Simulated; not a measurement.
# Charge state 0 of V_N-V_Al in AlN (F-43m), part 2 of 3

One charge state (0) of a complex in AlN (F-43m), run in a cell of 54 host atoms with 1 N and 1 Al taken out.

Plane-wave PAW DFT, r2SCAN, HSE06 and PBE0; relaxation and single points of a defect supercell.

So far: The structure; Geometry, r2SCAN.

**3. Geometry, HSE06**

Level of this step: plane-wave PAW DFT, HSE06; relaxation of all atoms of a supercell; PAW set soft_1.

A change of functional changes the forces, most of all where a carrier localises, so the structure is relaxed again under HSE06.

Input file q0_M2.hrelax/input.yaml:

```yaml
crystal:
  checkpoint: "../q0_M2.relax.run"
  host: checkpoint
basis:
  ecutwfc: 420
  xc_grid: 2
hamiltonian:
  xc: hse06
  pseudopotentials: { kind: paw, paw: { folder: soft_1 } }
kpoints:
  mp_grid: { grid: [1, 1, 1], shift: [0.25, 0.25, 0.25] }
magnetization:
  spin_polarized: true
  initial_magnetization: 2
  spin_locking: { lock_magnetization: hard }
scf:
  occupations: { method: fixed }
  max_iter: 100
output:
  forces: true
  charged_corrections:
    epsilon: 4.64
    static_epsilon: 8.51
    defect_position: [0.375, 0.375, 0.541667]
relax:
  f_tol: 0.03
  max_steps: 40
  escape_saddle: false
checkpoint:
  write: "../q0_M2.hrelax.run"
  compress: false
  write_wavefunctions: true
  write_every: 100000
```

Started as:

```sh
$ dft run input.yaml --threads 8 --pin off --max-ram 18841MiB --backend cpu --events-out ev --progress --plain --runs-dir out
```

Numbers of over 12 decimals in the logs are rounded to 6 here.

What it wrote:

```text
[...]
Warning: kpoints.mp_grid.shift: disabling space-group detection — at a shift other than 0 and half a step a hybrid functional's run that is held to the crystal's symmetry can end above its lowest state, and by default nothing tells of it, so the full k-mesh [...]
crystal.checkpoint: the structure is that of <dir>, a `relax` run, at its step 6: its result, under r2scan at a charge of 0 e; 52 atoms read, 3 with a starting moment; this deck's functional is hse06; [...]
exact exchange: scf.exx.singularity resolves to wigner_seitz, which cuts the screened interaction at the faces of the exchange supercell's Wigner-Seitz cell, so that each pair interacts once, at the shortest of its separations (the periodic images that this [...]
[...]
davidson cushion auto → on  (no smearing: the cushion is to keep the highest requested band from converging to the state above it; pin scf.eigensolver.cushion to override)
Crystal: 52 atoms, lattice volume = 563.102 Å³
Basis set: ecut = 420 eV, 10969 PW (Γ), exchange–correlation on 128×128×128 points (8 copies of the dense FFT grid, shifted against one another)
Bands: 157, of which v1, the nominal top of the filled ones, is band 104 counted from 1 (103 counted from 0)
Symmetry: 1 space group operations
k-points: 1
[...]
Starting moments: Σ|m| = 2 μB on 3 of 52 sites
[...]
SCF iter  16: F=-24019.897356 eV  HF=-24019.897356 eV  |F-HF|=1.60e-8  |Δ(HF+E_count)|=   1.78e-8  Δρ=2.54e-6 (↑2.14e-6 ↓2.54e-6)  dr2=3.97e-8  dr2_m=2.12e-8  M=2.000 μB ∫|m|=2.158 μB  ethr=1.69e-10  ⟨swp⟩=3.0  Hψ=735  notcnv=0
SCF 1 converged in 16 iterations: F = -24019.897356 eV  dr2 = 3.97e-8
[...]
Starting moments: Σ|m| = 2 μB on 3 of 52 sites; this step starts from the density that it was given
[...]
Exchange kernel: α = 0.2500, screened, ω = 0.2079 Å⁻¹, Wigner–Seitz truncation, v(0) = 812.2802 eV·Å³, q-mesh 1×1×1, nearest image of the exchange supercell L = 9.27 Å, pair-density grid 40×40×40, without the augmentation charges, whose exchange is taken in [...]
Frozen-core exchange: fock
[...]
SCF iter   7: F=-24031.456903 eV  HF=-24031.456937 eV  |F-HF|=3.38e-5  |Δ(HF+E_count)|=   4.50e-5  Δρ=7.14e-5 (↑7.14e-5 ↓2.97e-5)  dr2=4.26e-5  dr2_m=7.66e-6  M=2.000 μB ∫|m|=2.313 μB  ethr=9.37e-8  ⟨swp⟩=4.0  Hψ=784  notcnv=0
SCF 2 stopped early in 7 iterations: F = -24031.456903 eV  dr2 = 4.26e-5
  Residual-converged pass: ⟨swp⟩=3.0  Hψ=794  notcnv=0  max |occ|·‖R‖ = 5.5e-6 eV (tolerance 6.7e-6 eV)  dr2=4.27e-5  dr2_m=7.70e-6  dr2_onsite=2.99e-6  max |Δocc| = 0.0e0
hybrid outer 1: dexx = +1.293e-1 eV, tail = 1.36e-4 eV
SCF iter   1: F=—  HF=-24031.456363 eV  |F-HF|=—  |Δ(HF+E_count)|=         —  Δρ=2.88e-5 (↑2.88e-5 ↓2.32e-5)  dr2=1.18e-5  dr2_m=1.89e-6  M=2.000 μB ∫|m|=2.314 μB  β_m=0.30  ethr=3.27e-7  ⟨swp⟩=4.0  Hψ=703  notcnv=0
[...]
SCF iter   7: F=-24031.456365 eV  HF=-24031.456365 eV  |F-HF|=1.02e-8  |Δ(HF+E_count)|=   2.58e-8  Δρ=7.82e-7 (↑4.61e-7 ↓7.82e-7)  dr2=1.25e-8  dr2_m=5.86e-10  M=2.000 μB ∫|m|=2.315 μB  ethr=7.18e-11  ⟨swp⟩=7.5  Hψ=735  notcnv=0
SCF 3 converged in 7 iterations: F = -24031.456365 eV  dr2 = 1.25e-8
[...]
hybrid outer 2: dexx = +3.517e-6 eV, tail = 2.91e-8 eV, Δε = 4.33e-3 eV (about 8.59e-5 eV left of the loop's levels), ΔF = 2.00e-3 eV/Å (tail 3.26e-4)
WARN: the filled states extend beyond the cell (their overlap across the Brillouin zone is 0.215, against 0 in a metal and nearly 1 for localised states). With one k-point a hybrid's gap, moments and forces can then be wrong. [...]
this state was not tested for a lower state beside it, because the functional holds exact exchange (a hybrid, or Hartree-Fock), whose exchange loop this test does not read (fock_operator); [...]
relax step   1: F+E_penalty+E_count = -24031.45636473 eV  Δ(F+E_penalty+E_count) = +0.000e0 eV  max|allowed force component| = 9.187e-2 eV/Å  Δτ_max = 0.0000 Å  (30 SCF iters, accepted)
[...]
relax step   2: F+E_penalty+E_count = -24031.45817020 eV  Δ(F+E_penalty+E_count) = -1.805e-3 eV  max|allowed force component| = 5.245e-2 eV/Å  Δτ_max = 0.0048 Å  (9 SCF iters, accepted)
[...]
relax step   3: F+E_penalty+E_count = -24031.45883100 eV  Δ(F+E_penalty+E_count) = -6.608e-4 eV  max|allowed force component| = 8.623e-3 eV/Å  Δτ_max = 0.0047 Å  (10 SCF iters, accepted)
hybrid SCF converged: 2 outer / 10 inner (+0 warm-up), last move |dexx| = 3.02e-8 eV, tail = 1.61e-7 eV
Magnetization: 2.0000 μB (105.0000 up, 103.0000 down)
Absolute magnetization: 2.3191 μB (∫|ρ↑−ρ↓|, with the PAW one-centre terms)
[...]
Per-site moments (μB) at R_I (Å): [(2.297719110757328e-5, 0.779321), (-0.00180716, 0.774239), (-3.373576442175298e-5, 0.774239), [... 49 left out ...]
Free energy (F): -24031.458831 eV
[...]
Internal energy: -24031.458831 eV  (E = F + TS)
E sigma→0 (E₀):  -24031.458831 eV
Fermi energy:    6.753389 (↑ 6.713514, ↓ 6.753389) eV
[...]
--- Forces (eV/Å), atoms counted from 1 ---
  atom   1  Al    -0.00088830     0.00016851     0.00180949
  atom   2  N      0.00356941     0.00352849    -0.00416034
  [... 7 atoms left out ...]
  atom  10  N     -0.00251315    -0.00314989    -0.00063626
  [... 1 atom left out ...]
  atom  12  N      0.00177923    -0.00281177    -0.00192074
  [... 9 atoms left out ...]
  atom  22  N     -0.00223058    -0.00324330    -0.00070850
  [... 1 atom left out ...]
  atom  24  N     -0.00278992     0.00174898    -0.00245971
  [... 2 atoms left out ...]
  atom  27  Al     0.00770931     0.00780747     0.00589263
  atom  28  N     -0.00056943    -0.00096455    -0.00112070
  [... 2 atoms left out ...]
  atom  31  Al    -0.00388617     0.00504309    -0.00408228
  [... 6 atoms left out ...]
  atom  38  N     -0.00041675    -0.00079378     0.00272137
  atom  39  Al     0.00513789    -0.00727421    -0.00502598
  [... 3 atoms left out ...]
  atom  43  Al     0.00463766    -0.00323606    -0.00385130
  [... 9 atoms left out ...]
  max |Σ_I F_I| component: 1.87e-4 eV/Å
--- Band table (eV) ---
[...]
guard bands above this table: 15 of the run's 157 bands. The solve was not asked for them (output.publish_guard_bands: true or output.eigenvalues: true publishes all)
--- Relaxed structure (3 steps of the walk, 3 accepted, 0 SCFs on fresh bases) ---
  F+E_penalty+E_count = -24031.45883100 eV   max|allowed force component| = 8.623e-3 eV/Å
  atoms:
    - { symbol: Al, position: [-0.000319, 0.000880, -0.000302], spin: 0.0 }
    - { symbol: N, position: [0.082347, 0.083544, 0.085121], spin: 0.0 }
    [... 7 atoms left out ...]
    - { symbol: N, position: [0.085065, 0.417292, 0.416592], spin: 0.0 }
    [... 1 atom left out ...]
    - { symbol: N, position: [0.057907, 0.425550, 0.759692], spin: 0.624 }
    [... 9 atoms left out ...]
    - { symbol: N, position: [0.416111, 0.086245, 0.416593], spin: 0.0 }
    [... 1 atom left out ...]
    - { symbol: N, position: [0.424335, 0.059163, 0.759673], spin: 0.624 }
    [... 2 atoms left out ...]
    - { symbol: Al, position: [0.335258, 0.336441, 0.333329], spin: 0.0 }
    - { symbol: N, position: [0.426442, 0.427644, 0.762246], spin: 0.752 }
    [... 2 atoms left out ...]
    - { symbol: Al, position: [0.335549, 0.662819, 0.332189], spin: 0.0 }
    [... 6 atoms left out ...]
    - { symbol: N, position: [0.747770, 0.086423, 0.416109], spin: 0.0 }
    - { symbol: Al, position: [0.666780, 0.003018, 0.665352], spin: 0.0 }
    [... 3 atoms left out ...]
    - { symbol: Al, position: [0.661605, 0.336741, 0.332203], spin: 0.0 }
    [... 9 atoms left out ...]
```

Run time: 2.6 min. Hardware: 8 threads of Arm Neoverse V2, shared host; peak memory 2.1 GiB; 19 min of CPU time.

Step by step:

```
step  energy less that of the first step (eV)  largest force component (eV/Å)
   1                                   0.0000                          0.0919
   2                                  -0.0018                          0.0525
   3                                  -0.0025                          0.0086
```

The largest force component ends at 0.0086 eV/Å, within the tolerance of 0.03 eV/Å. The energy fell by 0.00 eV.

Neighbours of the ideal centre at the end:

```
atom  distance (Å)
Al27         2.351
Al43         2.354
Al31         2.361
 N24         2.556
 N12         2.564
 N28         2.617
 N22         3.208
 N38         3.209
 N10         3.214
 N44         3.214
Al39         3.216
 N16         3.219
Al23         3.219
 N32         3.220
Al11         3.225
Al17         3.226
```

(Continued in part 3 of 3.)

[Logs are printed without paths, hosts, clocks, repeated set-up lines and the standing remarks that a program may print on its own settings, such as how far it seeks lower states.]

[Hosts, paths, dates, database ids (printed as entryN), source tags and the programs' standing remarks are cut or masked in the printed files.]

[A defect's name tells the site on which it was built; relaxed atoms can leave that site.]

[For some hosts the program warned that the k-mesh of the response run may be too coarse for force constants and the static dielectric constant; such warnings are not shown here.]
